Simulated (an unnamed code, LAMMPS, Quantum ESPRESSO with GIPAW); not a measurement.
# NMR parameters of a model of borate glass, B14K4O23, part 2 of 3

LAMMPS, the unnamed code and Quantum ESPRESSO with GIPAW; PBE.

So far: Making the glass; Relaxing the model.

## 3. Electric field gradients

Quadrupolar couplings follow from the ground-state density, with its shape near the nuclei restored by PAW, so they come from a single point.

This step: DFT, PBE, plane waves, PAW, scalar-relativistic, field gradients; PAW set soft_1, on the relaxed atoms.

File input.yaml:

```yaml
crystal:
  lattice:
    - [8.61463729, -0.64937302, 1.02366824]
    - [-0.64937302, 7.33193566, -0.21127291]
    - [1.02366824, -0.21127291, 8.31581367]
  atoms:
    - { symbol: B, position: [0.1747993, 0.49298502, 0.2925423] }
    - { symbol: B, position: [0.42404572, 0.71438377, 0.79904472] }
[... 33 atom lines left out ...]
    - { symbol: O, position: [0.0326896, 0.71875086, 0.68641578] }
    - { symbol: O, position: [0.75902158, 0.48260217, 0.15795869] }
    - { symbol: O, position: [0.13812503, 0.02340643, 0.15289571] }
    - { symbol: O, position: [0.28355248, 0.5876759, 0.80194736] }
    - { symbol: O, position: [0.95261023, 0.69086419, 0.976119] }
    - { symbol: O, position: [0.26691309, 0.57937078, 0.14963247] }
  symmetry: { detect: false }
kpoints:
  mp_grid: { grid: [2, 2, 2] }
scf:
  occupations: { method: fixed }
hamiltonian:
  xc: pbe
  pseudopotentials: { kind: paw, frozen_core: stored, paw: { folder: soft_1 } }
output:
  forces: true
  stress: true
  efg: { quadrupole_moments_barn: { B: 0.04059, K: 0.0603, O: -0.02558 } }
  write_density: true
  write_potential: true
  elf: true
  volumetric_format: npy
```

On the command line:

```console
$ dft run input.yaml --threads 4 --pin off --max-ram 14336MiB --backend cpu --events-out ev --progress --plain --runs-dir out
```

What it wrote:

```text
[... set-up, SCF cycles and energies left out ...]
--- PAW observables at the nuclei: V_zz in 10²¹ V/m², potentials from the cell's mean, atoms counted from 1 ---
  atom   1  B  V_zz =    +2.400908   η = 0.2308   by run symmetry: not_imposed   C_q = +2.3564 MHz
            electrostatic potential = -318.649795 V   contact ρ = none
  atom   2  B  V_zz =    +2.690255   η = 0.3642   by run symmetry: not_imposed   C_q = +2.6404 MHz
            electrostatic potential = -318.730988 V   contact ρ = none
  atom   3  B  V_zz =    -0.728587   η = 0.9360   by run symmetry: not_imposed   C_q = -0.7151 MHz
            electrostatic potential = -318.745477 V   contact ρ = none
  atom   4  B  V_zz =    +2.435441   η = 0.3307   by run symmetry: not_imposed   C_q = +2.3903 MHz
            electrostatic potential = -318.908010 V   contact ρ = none
  atom   5  B  V_zz =    -0.727890   η = 0.8952   by run symmetry: not_imposed   C_q = -0.7144 MHz
            electrostatic potential = -318.244322 V   contact ρ = none
  atom   6  B  V_zz =    -0.759418   η = 0.3570   by run symmetry: not_imposed   C_q = -0.7453 MHz
            electrostatic potential = -318.422380 V   contact ρ = none
  atom   7  B  V_zz =    +2.217490   η = 0.4167   by run symmetry: not_imposed   C_q = +2.1764 MHz
            electrostatic potential = -318.959835 V   contact ρ = none
  atom   8  B  V_zz =    +2.342619   η = 0.2949   by run symmetry: not_imposed   C_q = +2.2992 MHz
            electrostatic potential = -318.913404 V   contact ρ = none
  atom   9  B  V_zz =    +2.471495   η = 0.1813   by run symmetry: not_imposed   C_q = +2.4257 MHz
            electrostatic potential = -318.359985 V   contact ρ = none
  atom  10  B  V_zz =    -2.128657   η = 0.9993   by run symmetry: not_imposed   C_q = -2.0892 MHz
            electrostatic potential = -319.437852 V   contact ρ = none
  atom  11  B  V_zz =    +2.486826   η = 0.3984   by run symmetry: not_imposed   C_q = +2.4407 MHz
            electrostatic potential = -319.162337 V   contact ρ = none
  atom  12  B  V_zz =    +2.712423   η = 0.2942   by run symmetry: not_imposed   C_q = +2.6621 MHz
            electrostatic potential = -318.793509 V   contact ρ = none
  atom  13  B  V_zz =    +2.412435   η = 0.0779   by run symmetry: not_imposed   C_q = +2.3677 MHz
            electrostatic potential = -318.388028 V   contact ρ = none
  atom  14  B  V_zz =    +2.519924   η = 0.0234   by run symmetry: not_imposed   C_q = +2.4732 MHz
            electrostatic potential = -318.495561 V   contact ρ = none
  atom  15  K  V_zz =    +2.800120   η = 0.6539   by run symmetry: not_imposed   C_q = +4.0827 MHz
            electrostatic potential = -2062.710407 V   contact ρ = none
  atom  16  K  V_zz =    +4.658297   η = 0.8447   by run symmetry: not_imposed   C_q = +6.7920 MHz
            electrostatic potential = -2063.618391 V   contact ρ = none
  atom  17  K  V_zz =    -2.941286   η = 0.4560   by run symmetry: not_imposed   C_q = -4.2885 MHz
            electrostatic potential = -2063.125860 V   contact ρ = none
  atom  18  K  V_zz =    +3.050421   η = 0.8165   by run symmetry: not_imposed   C_q = +4.4477 MHz
            electrostatic potential = -2063.154209 V   contact ρ = none
  atom  19  O  V_zz =   +11.960141   η = 0.8862   by run symmetry: not_imposed   C_q = -7.3976 MHz
            electrostatic potential = -618.332690 V   contact ρ = none
  atom  20  O  V_zz =   -10.859843   η = 0.9337   by run symmetry: not_imposed   C_q = +6.7170 MHz
            electrostatic potential = -617.712161 V   contact ρ = none
  atom  21  O  V_zz =   +10.165003   η = 0.9734   by run symmetry: not_imposed   C_q = -6.2873 MHz
            electrostatic potential = -618.327420 V   contact ρ = none
  atom  22  O  V_zz =    +8.671959   η = 0.4634   by run symmetry: not_imposed   C_q = -5.3638 MHz
            electrostatic potential = -617.249739 V   contact ρ = none
  atom  23  O  V_zz =   +10.890054   η = 0.6069   by run symmetry: not_imposed   C_q = -6.7357 MHz
            electrostatic potential = -617.294249 V   contact ρ = none
  atom  24  O  V_zz =   +10.864691   η = 0.7341   by run symmetry: not_imposed   C_q = -6.7200 MHz
            electrostatic potential = -618.615296 V   contact ρ = none
  atom  25  O  V_zz =    +9.285276   η = 0.8952   by run symmetry: not_imposed   C_q = -5.7431 MHz
[...]
atom  26  O  V_zz =    +9.644561   η = 0.3471   by run symmetry: not_imposed   C_q = -5.9654 MHz
[...]
atom  27  O  V_zz =    +9.923299   η = 0.5160   by run symmetry: not_imposed   C_q = -6.1378 MHz
[...]
atom  28  O  V_zz =   +10.322782   η = 0.3150   by run symmetry: not_imposed   C_q = -6.3849 MHz
[...]
atom  29  O  V_zz =   +10.505017   η = 0.8546   by run symmetry: not_imposed   C_q = -6.4976 MHz
[...]
atom  30  O  V_zz =    +9.816449   η = 0.6671   by run symmetry: not_imposed   C_q = -6.0717 MHz
[...]
atom  31  O  V_zz =   +10.413658   η = 0.9383   by run symmetry: not_imposed   C_q = -6.4411 MHz
[...]
atom  32  O  V_zz =   +11.524741   η = 0.4921   by run symmetry: not_imposed   C_q = -7.1283 MHz
[...]
atom  33  O  V_zz =   +10.856108   η = 0.5198   by run symmetry: not_imposed   C_q = -6.7147 MHz
[...]
atom  34  O  V_zz =   +10.960565   η = 0.6511   by run symmetry: not_imposed   C_q = -6.7793 MHz
            electrostatic potential = -617.680346 V   contact ρ = none
  atom  35  O  V_zz =   +11.681980   η = 0.4662   by run symmetry: not_imposed   C_q = -7.2256 MHz
            electrostatic potential = -619.135804 V   contact ρ = none
  atom  36  O  V_zz =   +10.202398   η = 0.5731   by run symmetry: not_imposed   C_q = -6.3104 MHz
            electrostatic potential = -617.620737 V   contact ρ = none
  atom  37  O  V_zz =    -6.759396   η = 0.1197   by run symmetry: not_imposed   C_q = +4.1808 MHz
            electrostatic potential = -619.544453 V   contact ρ = none
  atom  38  O  V_zz =    +9.458979   η = 0.4516   by run symmetry: not_imposed   C_q = -5.8506 MHz
            electrostatic potential = -618.449339 V   contact ρ = none
  atom  39  O  V_zz =    +9.324488   η = 0.2687   by run symmetry: not_imposed   C_q = -5.7674 MHz
            electrostatic potential = -617.420170 V   contact ρ = none
  atom  40  O  V_zz =   +10.428468   η = 0.5652   by run symmetry: not_imposed   C_q = -6.4502 MHz
            electrostatic potential = -617.708174 V   contact ρ = none
  atom  41  O  V_zz =   +10.428610   η = 0.3845   by run symmetry: not_imposed   C_q = -6.4503 MHz
            electrostatic potential = -617.697398 V   contact ρ = none
--- Band table (eV; the first three rows and the last of 8) ---
[...]
```

It took 23 s on 4 threads of Arm Neoverse V1, shared host; peak memory 1.9 GiB; 86 s of CPU time.

The largest coupling is 7.4 MHz, on O19 (bridging B-O-B).

## 4. Ground state in pw.x

gipaw.x reads the ground state of pw.x, so the SCF is repeated there with files that carry the core reconstruction and a tight threshold. One k-point at (¼, ¼, ¼) stands for the zone, which converges faster than Γ at the same cost.

A patched development version of Quantum ESPRESSO. The PAW files were made with ld1.x from the pslibrary 1.0.0 recipes, with GIPAW reconstruction switched on.

File scf.in:

```
&control
  calculation = 'scf'
  prefix = 'x'
  outdir = './tmp/'
  pseudo_dir = './'
/
&system
  ibrav = 0
  nat = 41
  ntyp = 3
  ecutwfc = 50
  ecutrho = 330
  nbnd = 108
  nosym = .true.
/
&electrons
  conv_thr = 1.0d-09
  mixing_beta = 0.7
  electron_maxstep = 100
/
ATOMIC_SPECIES
  B 10.810 B.pbe-n-kjpaw_psl.1.0.0-gipaw.UPF
  K 39.098 K.pbe-spn-kjpaw_psl.1.0.0-gipaw.UPF
  O 15.999 O.pbe-n-kjpaw_psl.1.0.0-gipaw.UPF
CELL_PARAMETERS angstrom
  8.61463729 -0.64937302 1.02366824
  -0.64937302 7.33193566 -0.21127291
  1.02366824 -0.21127291 8.31581367
ATOMIC_POSITIONS crystal
  B 0.17479930 0.49298502 0.29254230
  B 0.42404572 0.71438377 0.79904472
  B 0.40344633 0.93615663 0.38191690
  B 0.38999838 0.72436620 0.11408656
  B 0.18251205 0.11296325 0.31008394
  B 0.59647843 0.95744905 0.58725491
  B 0.20951317 0.04073189 0.99283275
  B 0.13965814 0.72597250 0.52925877
  B -0.02613946 0.31163795 0.75169535
  B 0.86091161 0.51489935 1.01524694
  B 0.91036997 0.06880639 0.53661726
  B 0.43690927 0.18775167 0.77746967
  B 0.27338275 0.41007479 0.74897760
  B 0.05347360 0.77882221 0.84158629
  K 0.76831865 0.54522718 0.59928895
  K 0.81974118 0.85958905 0.23719435
  K 0.48405439 0.43026816 0.36657702
  K 0.61066286 0.12572555 0.04528084
  O 0.17532273 0.31481844 0.31197941
  O 0.89776452 0.23122591 0.63363996
  O 0.52113752 0.76610421 0.65255041
  O 0.41523548 0.33353711 0.69165284
  O 0.13354064 0.30490805 0.73499270
  O 1.04762681 0.02406321 0.43901648
  O 0.46566844 0.81695936 0.22560153
  O 0.34442440 0.17138622 0.93907385
  O 0.77164766 0.94617967 0.54475857
  O 0.87487575 0.37793558 0.88744414
  O 0.08451368 0.59509211 0.41832623
  O 0.45765381 0.77384748 0.94895570
  O 0.55815284 0.09170620 0.72583898
  O 0.54810811 1.00093650 0.44270761
  O 0.28398775 0.82636553 0.50485532
  O 0.15620035 0.93613260 0.86476264
  O 0.34014415 0.08855389 0.32516852
  O 0.03268960 0.71875086 0.68641578
  O 0.75902158 0.48260217 0.15795869
  O 0.13812503 0.02340643 0.15289571
  O 0.28355248 0.58767590 0.80194736
  O 0.95261023 0.69086419 0.97611900
  O 0.26691309 0.57937078 0.14963247
K_POINTS crystal
  1
  0.25 0.25 0.25 1
```

On the command line:

```console
$ mpirun -np 4 pw.x -in scf.in > scf.out
```

What it wrote:

```text
bravais-lattice index     =            0
     lattice parameter (alat)  =      16.4397  a.u.
     unit-cell volume          =    3468.3047 (a.u.)^3
     number of atoms/cell      =           41
     number of atomic types    =            3
     number of electrons       =       216.00
     number of Kohn-Sham states=          108
     kinetic-energy cutoff     =      50.0000  Ry
     charge density cutoff     =     330.0000  Ry
     scf convergence threshold =      1.0E-09
     mixing beta               =       0.7000
     number of iterations used =            8  plain     mixing
     Exchange-correlation= SLA-PW-PBX-PBC
                           (   1   4   3   4   0   0   0)
[...]
B                 3.00    10.81000     B ( 1.00)
     K                 9.00    39.09800     K ( 1.00)
     O                 6.00    15.99900     O ( 1.00)

     No symmetry found
[...]
number of k points=     1
[...]
Dense  grid:   351045 G-vectors     FFT dimensions: (  96,  81,  96)

     Smooth grid:   165639 G-vectors     FFT dimensions: (  75,  64,  72)

     Check: negative core charge=   -0.000004

     Initial potential from superposition of free atoms

     starting charge     215.9207, renormalised to     216.0000
     Starting wfcs are  180 randomized atomic wfcs

     Self-consistent Calculation

     iteration #  1     ecut=    50.00 Ry     beta= 0.70
     Davidson diagonalization with overlap
     ethr =  1.00E-02,  avg # of iterations =  2.0

     negative rho (up, down):  5.852E-05 0.000E+00

     total energy              =   -1569.75195188 Ry
     estimated scf accuracy    <       8.03219868 Ry

     iteration #  2     ecut=    50.00 Ry     beta= 0.70
     Davidson diagonalization with overlap
     ethr =  3.72E-03,  avg # of iterations =  6.0

     negative rho (up, down):  4.798E-05 0.000E+00

     total energy              =   -1573.53716951 Ry
     estimated scf accuracy    <       3.72045553 Ry

     iteration #  3     ecut=    50.00 Ry     beta= 0.70
     Davidson diagonalization with overlap
     ethr =  1.72E-03,  avg # of iterations =  5.0

     negative rho (up, down):  6.592E-06 0.000E+00

     total energy              =   -1573.90841902 Ry
     estimated scf accuracy    <       0.74315313 Ry

     iteration #  4     ecut=    50.00 Ry     beta= 0.70
     Davidson diagonalization with overlap
     ethr =  3.44E-04,  avg # of iterations =  6.0

     negative rho (up, down):  4.321E-05 0.000E+00

     total energy              =   -1574.29053758 Ry
     estimated scf accuracy    <       0.08493596 Ry

     iteration #  5     ecut=    50.00 Ry     beta= 0.70
     Davidson diagonalization with overlap
     ethr =  3.93E-05,  avg # of iterations =  5.0

     negative rho (up, down):  2.386E-04 0.000E+00

     total energy              =   -1574.35570329 Ry
     estimated scf accuracy    <       0.01445841 Ry

     iteration #  6     ecut=    50.00 Ry     beta= 0.70
     Davidson diagonalization with overlap
     ethr =  6.69E-06,  avg # of iterations =  6.0

     negative rho (up, down):  3.516E-04 0.000E+00

     total energy              =   -1574.35696310 Ry
     estimated scf accuracy    <       0.00795353 Ry

[...]
total energy              =   -1574.35932347 Ry
[...]
iteration # 21     ecut=    50.00 Ry     beta= 0.70
     Davidson diagonalization with overlap
     ethr =  1.16E-12,  avg # of iterations = 13.0

     negative rho (up, down):  4.987E-04 0.000E+00

     total energy              =   -1574.35932347 Ry
     estimated scf accuracy    <       0.00000002 Ry

     iteration # 22     ecut=    50.00 Ry     beta= 0.70
     Davidson diagonalization with overlap
     ethr =  1.16E-12,  avg # of iterations =  5.0

     negative rho (up, down):  4.986E-04 0.000E+00

     total energy              =   -1574.35932347 Ry
     estimated scf accuracy    <          7.4E-09 Ry

     iteration # 23     ecut=    50.00 Ry     beta= 0.70
     Davidson diagonalization with overlap
     ethr =  1.16E-12,  avg # of iterations =  6.0

     negative rho (up, down):  4.986E-04 0.000E+00

     End of self-consistent calculation
     [one-electron energies left out]

!    total energy              =   -1574.35932347 Ry
     total all-electron energy =     -8978.143384 Ry
     estimated scf accuracy    <          2.8E-11 Ry

     The total energy is the sum of the following terms:
     one-electron contribution =    -626.74298883 Ry
     hartree contribution      =     423.05261955 Ry
     xc contribution           =    -260.27634777 Ry
     ewald contribution        =    -595.53127983 Ry
     one-center paw contrib.   =    -514.86132659 Ry

     convergence has been achieved in  23 iterations
[...]
JOB DONE.
```

(Continued in part 3 of 3.)

[Banner, clock, file and message-heading lines were taken out of the pw.x and gipaw.x logs.]

[Logs are printed without paths, hosts, clocks, repeated set-up lines and the standing remarks that a program may print on its own settings, such as how far it seeks lower states.]

[Hosts, paths, dates, database ids (printed as entryN), source tags and the programs' standing remarks are cut or masked in the printed files.]

[Where a shifted k mesh is named, it is that of the shielding runs; field gradients and relaxations by the unnamed code can have run on the unshifted mesh.]

[This study's Quantum ESPRESSO runs used a patched development version (8.0dev).]
